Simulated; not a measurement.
# The stack of 1T-ZrS2 under arsenene, shifted by two thirds of the diagonal between two gates

Aim: screening and gap of the neutral stack of 1T-ZrS2 under arsenene, shifted by two thirds of the diagonal between oppositely charged gates.

Method: plane-wave DFT, PBEsol-D3(BJ), built-in PAW.

## Step 1: Starting point

The cell holds 5 atoms: 2 S, 1 Zr and 2 As. Cell: a = 3.645 Å, b = 3.645 Å, c = 46.151 Å, α = 90.0°, β = 90.0°, γ = 120.0°. Regions: layer 1: 1T-ZrS2, 3 atoms (2 S and 1 Zr); layer 2: arsenene, 2 atoms (2 As). Vacuum lies along c.

## Step 2: Relaxation

The starting cell is a guess, so the in-plane lattice and the atoms are relaxed first, with the slab cut off from its images along the normal.

The input, input.yaml:

```yaml
crystal:
  lattice:
    - [3.645, 0.0, 0.0]
    - [-1.8225, 3.1566625968, 0.0]
    - [0.0, 0.0, 46.1508041289]
  atoms:
    - { symbol: S, position: [0.6666666667, 0.3333333333, 0.4181942301] }
    - { symbol: Zr, position: [0.0, 0.0, 0.4523301914] }
    - { symbol: S, position: [0.3333333333, 0.6666666667, 0.4864661527] }
    - { symbol: As, position: [0.3333333333, 0.6666666667, 0.5514704372] }
    - { symbol: As, position: [0.0, 0.0, 0.5818057699] }
  periodic: [true, true, false]
kpoints:
  mp_grid: { grid: [12, 12, 1] }
hamiltonian:
  xc: pbesol
  dispersion: d3bj
scf:
  occupations: { method: fermi_dirac, width: 0.05 }
  convergence: { dr2_threshold: 1.0e-09 }
relax:
  f_tol: 0.004
  max_steps: 90
  cell: {}
output:
  write_potential: true
  write_density: true
  volumetric_format: npy
```

Command:

```
dft run input.yaml --threads 8 --pin off --max-ram 12288MiB --backend cpu --events-out ev --progress --plain --runs-dir out
```

Numbers of over 12 decimals in the logs are rounded to 6 here.

What it wrote:

```text
Warning: relax.cell: scf.convergence.dr2_threshold = 1e-9 eV is looser than the 1.62321469461e-10 eV advised for a relaxation that steers and ends on the stress (1e-10 eV for each atom of the cell: 5, times the square of relax.cell.stress_2d_tol = 0.05 N/m over 17.6 Å (the atoms' height at the walk's start and 5 Å past either face), 2.849e-2 GPa, over a crystal's default 0.05). What an SCF threshold leaves in a stress goes as its square root, and in the free energy as the threshold itself, and one threshold admits the most on a small cell: [figures from the program's tests cut] Set scf.convergence.dr2_threshold to 1.62321469461e-10 eV or tighter. [rest of the remark cut]
Engine: dft, aarch64-unknown-linux-gnu
Pseudopotentials: kind: paw
Pseudopotential: S, paw, valence charge 6, recommended cutoff 420 eV (normal), S.paw
Pseudopotential: Zr, paw, valence charge 12, recommended cutoff 420 eV (normal), Zr.paw
Pseudopotential: As, paw, valence charge 15, recommended cutoff 420 eV (normal), As.paw
Functional definition: PBEsol
  exchange = pbesol_x
  correlation = pbesol_c
Crystal: 5 atoms, lattice volume = 531.013 Å³
Basis set: ecut = 420 eV, 10235 PW (Γ), exchange–correlation on 50×50×640 points (8 copies of the dense FFT grid, shifted against one another)
Bands: 33, of which v1, the nominal top of the filled ones, is band 27 counted from 1 (26 counted from 0)
Symmetry: 6 space group operations
Space group: P3m1 (ITA 156), of the structure as read, at distance tolerance 8.1e-5 Å
k-points: 19 of 144 (time reversal used)
Non-local potential: S, projectors of the file, l = 0: 2, l = 1: 2, l = 2: 2
Non-local potential: Zr, projectors of the file, l = 0: 3, l = 1: 2, l = 2: 2, l = 3: 2
Non-local potential: As, projectors of the file, l = 0: 2, l = 1: 2, l = 2: 3, l = 3: 1
PAW form: soft (Blöchl's): semilocal exchange-correlation on the pseudo side does not see the compensation charge
PAW frozen core: S, regenerated for the run's functional, and the local potential with it (the file was generated under x = pbe(κ = 0.804, μ = 0.219515), c = pbe(β = 0.066725))
PAW frozen core: Zr, regenerated for the run's functional, and the local potential with it (the file was generated under x = pbe(κ = 0.804, μ = 0.219515), c = pbe(β = 0.066725))
PAW frozen core: As, regenerated for the run's functional, and the local potential with it (the file was generated under x = pbe(κ = 0.804, μ = 0.219515), c = pbe(β = 0.066725))
PAW one-centre angular grid: S, 110 points (default); XC on 64 Gauss nodes
PAW one-centre angular grid: Zr, 590 points (default); XC on 64 Gauss nodes
PAW one-centre angular grid: As, 590 points (default); XC on 64 Gauss nodes
Initial density: superposition of atomic densities (neutral atoms: chi_scale 0, normalization atom), corrected by the library's trained network
Initial wavefunctions: pseudopotential atomic-orbital guess
Functional: x = pbesol(κ = 0.804, μ = 0.123457), c = pbesol(β = 0.046)
SCF iter   1: F=—  HF=-15529.903631 eV  |F-HF|=—  |Δ(HF+E_count)|=         —  Δρ=2.24e-3  dr2=1.17e-1  ethr=1.77e-3  ⟨swp⟩=13.1  Hψ=3859  notcnv=0
preconditioner: auto → LDOS  [insulator: Δε(μ)=0.437 eV  Ē_g=7.676 eV  σ=0.050 eV  W_gap=0.97  n_scr=26 (ndim 8)  ℏωp=8.2 eV  f_vac=0.755  D(μ)=0.06/eV (n_scr^D=2)  ε∞_Penn≈2.1  β→1.0]
SCF iter   2: F=—  HF=-15529.902106 eV  |F-HF|=—  |Δ(HF+E_count)|=   1.52e-3  Δρ=2.70e-3  dr2=1.12e-1  ethr=2.17e-4  ⟨swp⟩=4.1  Hψ=1457  notcnv=0  defer=11
SCF iter   3: F=—  HF=-15529.883316 eV  |F-HF|=—  |Δ(HF+E_count)|=   1.88e-2  Δρ=7.15e-4  dr2=1.06e-2  ethr=2.07e-4  ⟨swp⟩=3.0  Hψ=1037  notcnv=0  defer=11
SCF iter   4: F=—  HF=-15529.881609 eV  |F-HF|=—  |Δ(HF+E_count)|=   1.71e-3  Δρ=1.93e-4  dr2=1.13e-3  ethr=1.96e-5  ⟨swp⟩=2.9  Hψ=981  notcnv=0  defer=11
SCF iter   5: F=—  HF=-15529.881494 eV  |F-HF|=—  |Δ(HF+E_count)|=   1.15e-4  Δρ=8.57e-5  dr2=2.48e-4  ethr=2.08e-6  ⟨swp⟩=3.1  Hψ=936  notcnv=0  defer=11
SCF iter   6: F=—  HF=-15529.881483 eV  |F-HF|=—  |Δ(HF+E_count)|=   1.04e-5  Δρ=3.31e-5  dr2=2.44e-5  ethr=4.60e-7  ⟨swp⟩=2.7  Hψ=783  notcnv=0  defer=11
SCF iter   7: F=—  HF=-15529.881480 eV  |F-HF|=—  |Δ(HF+E_count)|=   3.70e-6  Δρ=2.00e-5  dr2=1.32e-5  ethr=4.52e-8  ⟨swp⟩=3.2  Hψ=1076  notcnv=0  defer=11
SCF iter   8: F=—  HF=-15529.881477 eV  |F-HF|=—  |Δ(HF+E_count)|=   2.20e-6  Δρ=5.77e-6  dr2=4.73e-7  ethr=2.45e-8  ⟨swp⟩=2.3  Hψ=734  notcnv=0  defer=11
SCF iter   9: F=—  HF=-15529.881543 eV  |F-HF|=—  |Δ(HF+E_count)|=   6.60e-5  Δρ=2.25e-6  dr2=3.50e-8  ethr=8.75e-10  ⟨swp⟩=3.0  Hψ=1118  notcnv=0  defer=11
SCF iter  10: F=—  HF=-15529.881543 eV  |F-HF|=—  |Δ(HF+E_count)|=   5.90e-8  Δρ=7.59e-7  dr2=7.83e-9  ethr=6.48e-11  ⟨swp⟩=3.0  Hψ=1332  notcnv=0  defer=11
SCF iter  11: F=-15529.881543 eV  HF=-15529.881543 eV  |F-HF|=9.60e-10  |Δ(HF+E_count)|=  1.11e-10  Δρ=1.88e-7  dr2=4.58e-10  ethr=1.85e-12  ⟨swp⟩=9.7  Hψ=5274  notcnv=0
SCF 1 converged in 11 iterations: F = -15529.881543 eV  dr2 = 4.58e-10
  greatest PAW one-centre occupation: 0.999 electrons in one spin orbital (limit 2), on the As atom at site 4 (counted from 0), in its partial waves of l = 2
relax step   1: F+E_penalty+E_count = -15529.88154343 eV  Δ(F+E_penalty+E_count) = +0.000e0 eV  max|allowed force component| = 1.558e0 eV/Å  Δτ_max = 0.0000 Å  P = -6.650 N/m  Ω = 531.013 Å³  fix = [c, alpha, beta]  reactions: c +0.000 N/m  (11 SCF iters, accepted)
Crystal: 5 atoms, lattice volume = 521.961 Å³
Basis set: ecut = 420 eV, 10055 PW (Γ), exchange–correlation on 50×50×640 points (8 copies of the dense FFT grid, shifted against one another)
Initial density: handed on by an earlier stage of this run
Initial wavefunctions: those handed on with the density
iter 1 solved again at ethr=5.33e-4 eV; its pass at ethr=3.10e-3 eV (dr2=2.88e-1 eV) is discarded
SCF iter   1: F=—  HF=-15530.167556 eV  |F-HF|=—  |Δ(HF+E_count)|=         —  Δρ=4.15e-3  dr2=3.46e-1  ethr=5.33e-4  ⟨swp⟩=2.5  Hψ=4566  notcnv=0
eigensolver tolerance schedule calibrated: the retry pair's looser diagonalisation under-reported the residual by θ = 0.17 (0.22/decade); ethr = c·dr2/N_el runs at the constant in force after the calibration composes with the one it found (an armed cap, an earlier calibration), c = 2.1e-2
preconditioner: auto → Resta (q_TF=auto, 1.869 Å⁻¹)  ε∞=2.1  [insulator: Δε(μ)=0.510 eV  Ē_g=8.026 eV  σ=0.050 eV  W_gap=0.99  n_scr=26 (ndim 8)  ℏωp=8.3 eV  f_vac=0.757  D(μ)=0.04/eV (n_scr^D=0)  ε∞_Penn≈2.1  vacuum switching on, ρ_ref=4.7e-3 e/Å³]
[...]
SCF 3 converged in 13 iterations: F = -15530.155250 eV  dr2 = 1.75e-10
  greatest PAW one-centre occupation: 0.999 electrons in one spin orbital (limit 2), on the As atom at site 3 (counted from 0), in its partial waves of l = 2
relax step   3: F+E_penalty+E_count = -15530.15525035 eV  Δ(F+E_penalty+E_count) = -6.264e-2 eV  max|allowed force component| = 2.114e-1 eV/Å  Δτ_max = 0.1948 Å  P = -1.112 N/m  Ω = 512.308 Å³  energy of the carried Pulay correction = +4.188e-4 eV  fix = [c, alpha, beta]  reactions: c -0.000 N/m  (13 SCF iters, accepted)
[...]
relax step   4: F+E_penalty+E_count = -15530.15294305 eV  Δ(F+E_penalty+E_count) = +2.307e-3 eV  max|allowed force component| = 2.463e-1 eV/Å  Δτ_max = 0.1839 Å  P = -0.087 N/m  Ω = 506.129 Å³  energy of the carried Pulay correction = +5.605e-4 eV  fix = [c, alpha, beta]  (13 SCF iters, rejected (line search))
[...]
relax step   5: F+E_penalty+E_count = -15530.16494744 eV  Δ(F+E_penalty+E_count) = -9.697e-3 eV  max|allowed force component| = 3.735e-2 eV/Å  Δτ_max = 0.0721 Å  P = -0.073 N/m  Ω = 507.867 Å³  energy of the carried Pulay correction = +5.205e-4 eV  fix = [c, alpha, beta]  reactions: c -0.000 N/m  (12 SCF iters, accepted)
[...]
relax step   6: F+E_penalty+E_count = -15530.16537804 eV  Δ(F+E_penalty+E_count) = -4.306e-4 eV  max|allowed force component| = 5.901e-3 eV/Å  Δτ_max = 0.0232 Å  P = +0.059 N/m  Ω = 507.078 Å³  energy of the carried Pulay correction = +5.386e-4 eV  fix = [c, alpha, beta]  reactions: c +0.000 N/m  (10 SCF iters, accepted)
[...]
relax step   7: F+E_penalty+E_count = -15530.16538460 eV  Δ(F+E_penalty+E_count) = -6.554e-6 eV  max|allowed force component| = 1.581e-3 eV/Å  Δτ_max = 0.0015 Å  P = +0.005 N/m  Ω = 507.328 Å³  energy of the carried Pulay correction = +5.329e-4 eV  fix = [c, alpha, beta]  reactions: c +0.000 N/m  (8 SCF iters, accepted)
Basis set: ecut = 420 eV, 9809 PW (Γ), exchange–correlation on 48×48×640 points (8 copies of the dense FFT grid, shifted against one another)
Initial wavefunctions: pseudopotential atomic-orbital guess (no wavefunctions were taken with the density)
iter 1 solved again at ethr=6.94e-8 eV; its pass at ethr=3.10e-3 eV (dr2=3.75e-5 eV) is discarded
SCF iter   1: F=—  HF=-15530.164803 eV  |F-HF|=—  |Δ(HF+E_count)|=         —  Δρ=1.44e-5  dr2=1.82e-7  ethr=6.94e-8  ⟨swp⟩=5.7  Hψ=6901  notcnv=0
preconditioner: auto → Resta (q_TF=auto, 1.878 Å⁻¹)  ε∞=2.1  [insulator: Δε(μ)=0.459 eV  Ē_g=8.085 eV  σ=0.050 eV  W_gap=0.98  n_scr=26 (ndim 8)  ℏωp=8.4 eV  f_vac=0.752  D(μ)=0.04/eV (n_scr^D=0)  ε∞_Penn≈2.1  vacuum switching on, ρ_ref=4.7e-3 e/Å³]
SCF iter   2: F=—  HF=-15530.164866 eV  |F-HF|=—  |Δ(HF+E_count)|=   6.30e-5  Δρ=8.06e-6  dr2=8.37e-8  ethr=3.36e-10  ⟨swp⟩=4.0  Hψ=1533  notcnv=0
SCF iter   3: F=—  HF=-15530.164866 eV  |F-HF|=—  |Δ(HF+E_count)|=   5.56e-8  Δρ=2.76e-6  dr2=6.75e-8  ethr=1.55e-10  ⟨swp⟩=3.1  Hψ=1113  notcnv=0
SCF iter   4: F=—  HF=-15530.164866 eV  |F-HF|=—  |Δ(HF+E_count)|=   1.31e-8  Δρ=1.77e-6  dr2=1.81e-7  ethr=1.25e-10  ⟨swp⟩=2.7  Hψ=902  notcnv=0  recentre
SCF iter   5: F=—  HF=-15530.164866 eV  |F-HF|=—  |Δ(HF+E_count)|=   1.32e-8  Δρ=1.20e-6  dr2=1.71e-8  ethr=1.25e-10  ⟨swp⟩=2.7  Hψ=968  notcnv=0
SCF iter   6: F=-15530.164866 eV  HF=-15530.164866 eV  |F-HF|=2.11e-10  |Δ(HF+E_count)|=  2.84e-10  Δρ=3.32e-7  dr2=5.72e-10  ethr=1.85e-12  ⟨swp⟩=13.5  Hψ=5550  notcnv=0
SCF 8 converged in 6 iterations: F = -15530.164866 eV  dr2 = 5.72e-10
relax step   8: F+E_penalty+E_count = -15530.16486573 eV  Δ(F+E_penalty+E_count) = +5.189e-4 eV  max|allowed force component| = 1.601e-3 eV/Å  Δτ_max = 0.0000 Å  P = +0.003 N/m  Ω = 507.328 Å³  fix = [c, alpha, beta]  reactions: c +0.000 N/m  stress off target by 3.10e-3 N/m on what of the cell is left free  SCF on the basis re-selected at this cell (its energy is not comparable with the rows above)  (6 SCF iters)
basis re-selected at this cell: Δ(F+E_penalty+E_count) = +5.189e-4 eV, ΔP = -0.002 N/m vs the last step (what re-selecting the basis moved, of the pressure what is left beyond the Pulay correction that the steps carried, after the strain that the cell walked since its last selection, with what the two solves' SCF thresholds leave and, on support functions, any second-order correction that the steps lacked; it is no measure of the basis error at this ecutwfc). The dense FFT grid was sized anew with the basis: this SCF ran on 24×24×320 points, the steps before it on 25×25×320, so part of this shift can come from that change (see relax.cell in the input reference). [rest of the remark cut]
WARN: The output density's exchange-correlation potential varies sharply where the density is thin. Do not read a vacuum level from v_tot or v_xc, or from such a field of the output density. On a cell that repeats whose density bears no net charge and no dipole along the vacuum's axis use v_es (v_loc + v_h of the components); under efield.dipole_correction with no amplitude use v_es + v_field, which holds any externa [...]
SCF converged after 6 iterations
Free energy (F): -15530.164866 eV
Harris-Foulkes:  -15530.164866 eV  (|F-HF|=2.11e-10)
Internal energy: -15530.164234 eV  (E = F + TS)
E sigma→0 (E₀):  -15530.164550 eV
Entropy (-TS):   -0.000631 eV (-0.126 meV/atom)
Fermi energy:    -5.426919 eV
--- Per-component energies (eV) ---
  E_band       = -1404.390830
  E_kinetic    = 753.807377
  E_local      = -203492.504201  (includes V_loc(G=0)·N_el)
  E_nonlocal   = -1199.997097
  E_hartree    = 101342.680759
  E_xc         = -511.067679
  E_vxc        = -524.568803  (∫ρ·V_xc dr)
  E_paw        = -7652.570637  (= ΣΔE_a)
  E_vpaw       = 373.510947  (= ΣTr[D̂ρ^β])
  E_aug_tail   = 0.000039  (compensation charges beyond the density's cutoff)
  E_ewald      = 95228.493232
  E_disp       = -1.228504  (pairwise vdW)
  E_core_change = 2.222476  (= ΣΔE_core)
  E_smearing   = -0.000631  (= −TS)
  E_closure    = -0.000000  (closes the sum)
  Σ components = -15530.164866   (vs F -15530.164866, Δ=0.00e0)
--- Forces (eV/Å), atoms counted from 1 ---
  atom   1  S     -0.00000000     0.00000000    -0.00060128
  atom   2  Zr     0.00000000     0.00000000     0.00018769
  atom   3  S      0.00000000    -0.00000000     0.00053905
  atom   4  As    -0.00000000     0.00000000    -0.00159973
  atom   5  As     0.00000000    -0.00000000     0.00148060
  max |Σ_I F_I| component: 6.32e-6 eV/Å
--- 2D stress c σ (N/m, compression-positive) ---
        0.003095       0.000000       0.000000
        0.000000       0.003095       0.000000
        0.000000       0.000000       0.000000
  P = ½ c Tr σ = 0.0031 N/m
--- Band table (eV; the first three rows and the last of 19) ---
  k-point 0: bands = [... 23 lower, -6.0429, -5.8852, -5.6751, -5.6751, -4.3994, -4.3994, -3.7589, -3.3211, ... 2 higher]
  k-point 1: bands = [... 23 lower, -6.5340, -6.2722, -5.8940, -5.8134, -4.3384, -4.1222, -3.4893, -2.8906, ... 2 higher]
  k-point 2: bands = [... 23 lower, -6.9857, -6.6691, -6.3734, -5.7315, -4.4578, -3.5995, -3.4450, -3.0944, ... 2 higher]
  k-point 18: bands = [... 23 lower, -8.0444, -7.9269, -7.6735, -7.2984, -3.8561, -3.4910, -2.9280, -2.8737, ... 2 higher]
  the weakly bound empty levels are not read free of the cell's end (no_gap_told)
--- Relaxed structure (7 steps of the walk, 6 accepted, 1 SCFs on fresh bases) ---
  F+E_penalty+E_count = -15530.16486573 eV   max|allowed force component| = 1.601e-3 eV/Å   (the final SCF, on the basis selected at the relaxed cell)
  cell:  # Å, volume = 507.3282 Å³
    - [3.562784, 0.0, 0]
    - [-1.781392, 3.085462, 0]
    - [0, 0, 46.1508041289]
  atoms:
    - { symbol: S, position: [0.666667, 0.333333, 0.419005] }
    - { symbol: Zr, position: [-1.4802973661453342e-17, -2.3684757860264055e-17, 0.451066] }
    - { symbol: S, position: [0.333333, 0.666667, 0.483036] }
    - { symbol: As, position: [0.333333, 0.666667, 0.553600] }
    - { symbol: As, position: [-1.4802973661453342e-17, -2.3684757860264055e-17, 0.583559] }
```

It took 37 s on 8 threads of Arm Neoverse V2, shared host; peak memory 1.3 GiB; 4.6 min of CPU time.

Relaxation path:

```tsv
step	energy less that of the first step (eV)	largest force component (eV/Å)	volume (Å³)
1	0.0000	1.5577	531.01
2	-0.2111	0.7731	521.96
3	-0.2737	0.2114	512.31
4	-0.2714	0.2463	506.13
5	-0.2834	0.0373	507.87
6	-0.2838	0.0059	507.08
7	-0.2838	0.0016	507.33
8*	-0.2833	0.0016	507.33
```

Relaxation steps marked * repeat the geometry before them on a plane-wave basis chosen anew for their cell, so energy and pressure can jump there. Relaxation step 4 was tried and not accepted.

The run keeps the 6 symmetry operations that it works with, so distortions that break them were not tested.

```tsv
cell as run	before	after	change
a (Å)	3.645	3.563	-2.3 %
b (Å)	3.645	3.563	-2.3 %
```

The atoms that moved most (Å, along periodic axes as changes of fractional coordinates times the final cell, across vacuum about the mean position):

```tsv
atom	dx	dy	dz	length
S3	0.000	0.000	-0.158	0.158
As4	0.000	0.000	0.098	0.098
As5	0.000	0.000	0.081	0.081
Zr2	0.000	0.000	-0.058	0.058
S1	0.000	0.000	0.037	0.037
```

Final coordinates:

```xyz
5
Lattice="3.5628 0.0000 0.0000 -1.7814 3.0855 0.0000 0.0000 0.0000 46.1508" Properties=species:S:1:pos:R:3
S     1.7814    1.0285   19.3374
Zr    0.0000    0.0000   20.8171
S     0.0000    2.0570   22.2925
As    0.0000    2.0570   25.5491
As    0.0000    0.0000   26.9317
```

This step gave:

- energy at zero smearing: -15530.1646 eV

The lattice constant a goes from 3.645 to 3.563 Å.

(Continued in part 2 of 3.)

[Logs are printed without paths, hosts, clocks, repeated set-up lines and the standing remarks that a program may print on its own settings, such as how far it seeks lower states.]

[Hosts, paths, dates, database ids (printed as entryN), source tags and the programs' standing remarks are cut or masked in the printed files.]

[Maps of the electrostatic potential energy from the program leave out the sawtooth potential of an applied field or a dipole correction, so their vacuum need not be flat; planar profiles and work functions include it.]
